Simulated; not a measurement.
Records of electronic-structure calculations.

```json
{"subject": "TlIn2 (built on the sites of a database entry of TlBi2): phonons and vibrational spectra", "lattice_ang": [[5.4181, -0.0, 0.0], [-2.7091, 4.6922, 0.0], [0.0, 0.0, 3.2631]], "atoms": [["Tl", 0.0, 0.0, 0.0], ["In", 0.6667, 0.3333, 0.5], ["In", 0.3333, 0.6667, 0.5]], "method": "DFT PBE+D4, scalar-relativistic, plane waves, PAW", "program": "unnamed code", "settings_of_one_run": "cutoff 420 eV, 10×10×12 k-mesh, 2×2×4 q-mesh, Methfessel-Paxton occupations, smearing width 0.15 eV", "cost": "4 runs, 3.6 min in all on 8 threads of Arm Neoverse V2, shared host (the runs of this entry)", "notes": "The structure was built from a prototype and need not be the compound’s stable phase. The program’s warnings: eigensolver not converged and vibrations at or below zero. With no gap, or one that is small against the smearing, the frequencies hang on the k mesh and the smearing, most of all near Kohn anomalies. The phonon runs are without spin polarisation, although the cell has an odd electron count. Spin-orbit coupling is left out, which can matter for the heavy elements here. A phonon run warned that its eigensolver left some bands unconverged in a pass. In the phonons the program treats the change of the C6 weights of the dispersion term with coordination only in part. The starting cell was built on a prototype and not taken from a measurement, so the phase need not exist. An optical mode within 15 cm⁻¹ of zero is at the mercy of small errors in the force constants, and even its sign is uncertain. These are harmonic frequencies at zero temperature: anharmonic shifts, linewidths and thermal expansion are left out.", "results": {"space_group_after_relaxation_within_0p01_a": "P6/mmm", "volume_per_atom": "27.7 Å³", "electronic_character": "no gap on this mesh", "highest_optical_mode_at_the_zone_centre_no_lo_to_term": "106 cm⁻¹", "lowest_optical_zone_centre_mode": "3.0 cm⁻¹", "lowest_mode_on_the_q_mesh_acoustic_modes_at_gamma_apart": "-4.0 cm⁻¹", "highest_frequency_on_the_path_or_at_a_solved_wavevector": "112 cm⁻¹", "zero_point_energy_per_atom": "11.2 meV", "heat_capacity_at_300_k": "24.7 J/(mol atoms K)", "vibrational_entropy_at_300_k": "59.4 J/(mol atoms K)", "debye_temperature_second_moment": "124 K", "imaginary_modes_on_the_2x2x4_q_mesh": "one or more, weakly"}}
```

[Logs are printed without paths, hosts, clocks, repeated set-up lines and the standing remarks that a program may print on its own settings, such as how far it seeks lower states.]

[Hosts, paths, dates, database ids (printed as entryN), source tags and the programs' standing remarks are cut or masked in the printed files.]
